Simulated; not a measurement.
**Changed inputs in constrained RPA: PtI2 (1T sheet)**

Aim: hold the target of a cRPA run on PtI2 (1T sheet) and move one thing at a time.

Method: constrained RPA on LDA, plane waves, PAW.

Most raw output is cut from this account.

## (1) Set-up

The cell holds 3 atoms: 1 Pt and 2 I. Cell: a = 3.917 Å, b = 3.917 Å, c = 30.889 Å, α = 90.0°, β = 90.0°, γ = 120.0°. Vacuum lies along c.

The structure was relaxed with LDA. The structure was generated from a model, not taken from a measurement. The runs that relaxed it are not among those shown. The program's search for lower electronic states was switched off, so nothing shows that the state found is the lowest. Spin-orbit coupling is left out unless a step names it. The default PAW set here is soft_2. Its files were made with PBE. The Coulomb interaction is cut off across the vacuum.

## (2) Base: Pt d + anion p, bands v10 to c1, 6×6×1 mesh, medium accuracy

Constrained RPA screens the interaction with every transition except those inside the target bands, which a later many-body model would treat itself.

The input, input.yaml:

```yaml
crystal:
  lattice:
    - [0.0, 2.76964153, 2.76964153]
    - [2.76964153, -2.76964153, 0.0]
    - [17.8337494, 17.8337494, -17.8337494]
  atoms:
    - { symbol: Pt, position: [0.0, 0.0, 0.3163667536] }
    - { symbol: I, position: [0.3333333333, 0.6666666667, 0.3660497209] }
    - { symbol: I, position: [0.6666666667, 0.3333333333, 0.2666837862] }
  periodic: [true, true, false]
kpoints:
  mp_grid: { grid: [6, 6, 1] }
hamiltonian:
  xc: lda
scf:
  occupations: { method: gaussian, width: 0.08 }
  n_extra_bands: 19
  max_iter: 150
  lower_state_search: "off"
output:
  crpa:
    kmesh: [6, 6, 1]
    target_bands: [v10, c1]
    projections: [{ species: Pt, l: d, shell: 5 }, { species: I, l: p, shell: 5 }]
  local_orbitals:
    kmesh: [12, 12, 1]
    orbitals: [{ species: Pt, l: d, shell: 5 }, { species: I, l: p, shell: 5 }]
    window: { bands: [v10, c1] }
    seedname: lo
```

Started as:

```
$ dft run input.yaml --threads 4 --pin off --max-ram 14745MiB --backend cpu --events-out ev --progress --plain --runs-dir out
```

Elapsed: 18 min, on 4 threads of Arm Neoverse V2, shared host; peak memory 3.1 GiB; 70 min of CPU time.

Numbers from this step:

| Property | Result |
| --- | --- |
| U | 5.207 eV |
| U prime (inter-orbital) | 4.340 eV |
| J | 0.4248 eV |
| bare V | 15.11 eV |
| bare J | 0.5866 eV |
| stated bound on U | 0.01478 eV |
| U over bare V | 0.3446 |
| electrons in the window | 20.00 |
| head of the constrained inverse dielectric matrix | 0.7011 |
| least eigenvalue of the projection's overlap | 0.5985 |
| target functions | 11 |
| bands in the sums | 54 |
| r.m.s. miss of the model bands | 2.76e-4 eV |
| width of the target bands | 7.703 eV |
| weight of the projected orbitals in the window | 0.9481 |

On the Pt d shell, screening brings the on-site interaction from 15.1 eV down to U = 5.21 eV.

## (3) Changed: 3×3×1 mesh

input.yaml, the sections that differ from step 2:

```yaml
output:
  crpa:
    kmesh: [3, 3, 1]
    target_bands: [v10, c1]
    projections: [{ species: Pt, l: d, shell: 5 }, { species: I, l: p, shell: 5 }]
# crystal, kpoints, hamiltonian, scf: as in step 2
```

The job ended after 2.1 min (4 threads; peak memory 2.5 GiB; 8.2 min of CPU time).

This step gave:

| Item | Value |
| --- | --- |
| U | 4.970 eV |
| U prime (inter-orbital) | 4.104 eV |
| J | 0.4249 eV |
| bare V | 15.17 eV |
| bare J | 0.5876 eV |
| stated bound on U | 0.02040 eV |
| U over bare V | 0.3276 |
| electrons in the window | 20.00 |
| head of the constrained inverse dielectric matrix | 0.6113 |
| least eigenvalue of the projection's overlap | 0.6191 |
| target functions | 11 |
| bands in the sums | 54 |
| width of the target bands | 7.703 eV |
| weight of the projected orbitals in the window | 0.9481 |

On the Pt d shell, screening brings the on-site interaction from 15.2 eV down to U = 4.97 eV.

## (4) Changed: spin-orbit coupling, which the program doesn't serve

This step: constrained RPA on LDA with spin-orbit coupling, plane waves, PAW.

Changes to input.yaml since step 3:

```diff
@@ -19,5 +19,8 @@
   lower_state_search: "off"
+magnetization:
+  noncollinear: true
+  spin_orbit: true
 output:
   crpa:
-    kmesh: [3, 3, 1]
+    kmesh: [6, 6, 1]
     target_bands: [v10, c1]
```

Run time: 0.02 s. Hardware: 4 threads; peak memory 0.034 GiB.

The program refused the input before any cycle.

The program's message: “Error: output.crpa with magnetization.noncollinear: true — the cRPA pipeline runs scalar-band solve channels only (unpolarised or collinear) — spinor oscillator elements are not implemented; use a col …”

The fault put into this input: spin-orbit coupling, which the program doesn't serve.

## (5) Changed: potentials

This step: constrained RPA on LDA, plane waves, PAW.

Changes to input.yaml since step 4:

```diff
@@ -14,2 +14,3 @@
   xc: lda
+  pseudopotentials: { kind: paw, source: dft }
 scf:
@@ -19,5 +20,2 @@
   lower_state_search: "off"
-magnetization:
-  noncollinear: true
-  spin_orbit: true
 output:
```

The job ended after 25 min (4 threads; peak memory 4.6 GiB).

This step gave:

```yaml
u: 5.201 eV
u_prime_inter_orbital: 4.335 eV
j: 0.4241 eV
bare_v: 15.11 eV
bare_j: 0.5862 eV
stated_bound_on_u: 0.02105 eV
u_over_bare_v: 0.3443
electrons_in_the_window: 20.00
head_of_the_constrained_inverse_dielectric_matrix: 0.7007
least_eigenvalue_of_the_projection_s_overlap: 0.6026
target_functions: 11
bands_in_the_sums: 54
width_of_the_target_bands: 7.709 eV
weight_of_the_projected_orbitals_in_the_window: 0.9486
```

On the Pt d shell, screening brings the on-site interaction from 15.1 eV down to U = 5.20 eV.

## (6) Changed: strain -1.5%

The cell differs from the one that the last finished run ended in (a 3.917 → 3.858 Å, b 3.917 → 3.858 Å).

Changes to input.yaml since step 5:

```diff
@@ -2,4 +2,4 @@
   lattice:
-    - [0.0, 2.76964153, 2.76964153]
-    - [2.76964153, -2.76964153, 0.0]
+    - [0.0, 2.728096907, 2.728096907]
+    - [2.728096907, -2.728096907, 0.0]
     - [17.8337494, 17.8337494, -17.8337494]
@@ -14,3 +14,2 @@
   xc: lda
-  pseudopotentials: { kind: paw, source: dft }
 scf:
@@ -25 +24,6 @@
     projections: [{ species: Pt, l: d, shell: 5 }, { species: I, l: p, shell: 5 }]
+  local_orbitals:
+    kmesh: [12, 12, 1]
+    orbitals: [{ species: Pt, l: d, shell: 5 }, { species: I, l: p, shell: 5 }]
+    window: { bands: [v10, c1] }
+    seedname: lo
```

Wall time 21 min (4 threads); peak memory 2.7 GiB; 84 min of CPU time.

Numbers from this step:

| Property | Result |
| --- | --- |
| U | 5.158 eV |
| U prime (inter-orbital) | 4.294 eV |
| J | 0.4232 eV |
| bare V | 15.07 eV |
| bare J | 0.5843 eV |
| stated bound on U | 0.01410 eV |
| U over bare V | 0.3422 |
| electrons in the window | 20.00 |
| head of the constrained inverse dielectric matrix | 0.6966 |
| least eigenvalue of the projection's overlap | 0.5866 |
| target functions | 11 |
| bands in the sums | 54 |
| r.m.s. miss of the model bands | 3.49e-4 eV |
| width of the target bands | 8.035 eV |
| weight of the projected orbitals in the window | 0.9466 |

On the Pt d shell, screening brings the on-site interaction from 15.1 eV down to U = 5.16 eV.

## (7) Side by side

Times are wall times on 4 threads of Arm Neoverse V2, shared host, good to a factor of about two.

| run | bare V (eV) | U (eV) | J (eV) | bound on U (eV) | width (eV) | time |
| --- | --- | --- | --- | --- | --- | --- |
| target window | 15.11 | 5.207 | 0.425 | 0.0148 | 7.70 | 18 min |
| 3×3×1 mesh | 15.17 | 4.970 | 0.425 | 0.0204 | 7.70 | 2.1 min |
| potentials | 15.11 | 5.201 | 0.424 | 0.0211 | 7.71 | 25 min |
| strain -1.5% | 15.07 | 5.158 | 0.423 | 0.0141 | 8.03 | 21 min |

## (8) What came out

| Item | Value |
| --- | --- |
| target window | U 5.21 eV, J 0.42 eV |
| 3×3×1 mesh | U 4.97 eV, J 0.42 eV |
| potentials | U 5.20 eV, J 0.42 eV |
| strain -1.5% | U 5.16 eV, J 0.42 eV |

What this shows: 3×3×1 mesh moves U by −0.24 eV at 0.11 times the time. Potentials moves U by −0.01 eV (within the solver's bounds, for the mean over orbitals). Strain -1.5% moves U by −0.05 eV. The printed bound covers the solver alone, not the mesh, and no denser mesh than the base was run. The parent state is non-magnetic and the interaction static (zero frequency); U depends on the window and the orbitals, so it belongs to this model alone. Spin-orbit coupling, which is strong for atoms this heavy, is left out. A window that holds the anion p bands defines a model with explicit ligands; its U belongs to that model and is not the U of DFT+U.

[Paths, hosts, dates, memory and timing lines, banners, echoed tables and standing remarks are left out of the program output.]

[Logs are printed without paths, hosts, clocks, repeated set-up lines and the standing remarks that a program may print on its own settings, such as how far it seeks lower states.]

[Runs of the session that timed out or met a known fault of the program may be left out.]

[Hosts, paths, dates, database ids (printed as entryN), source tags and the programs' standing remarks are cut or masked in the printed files.]
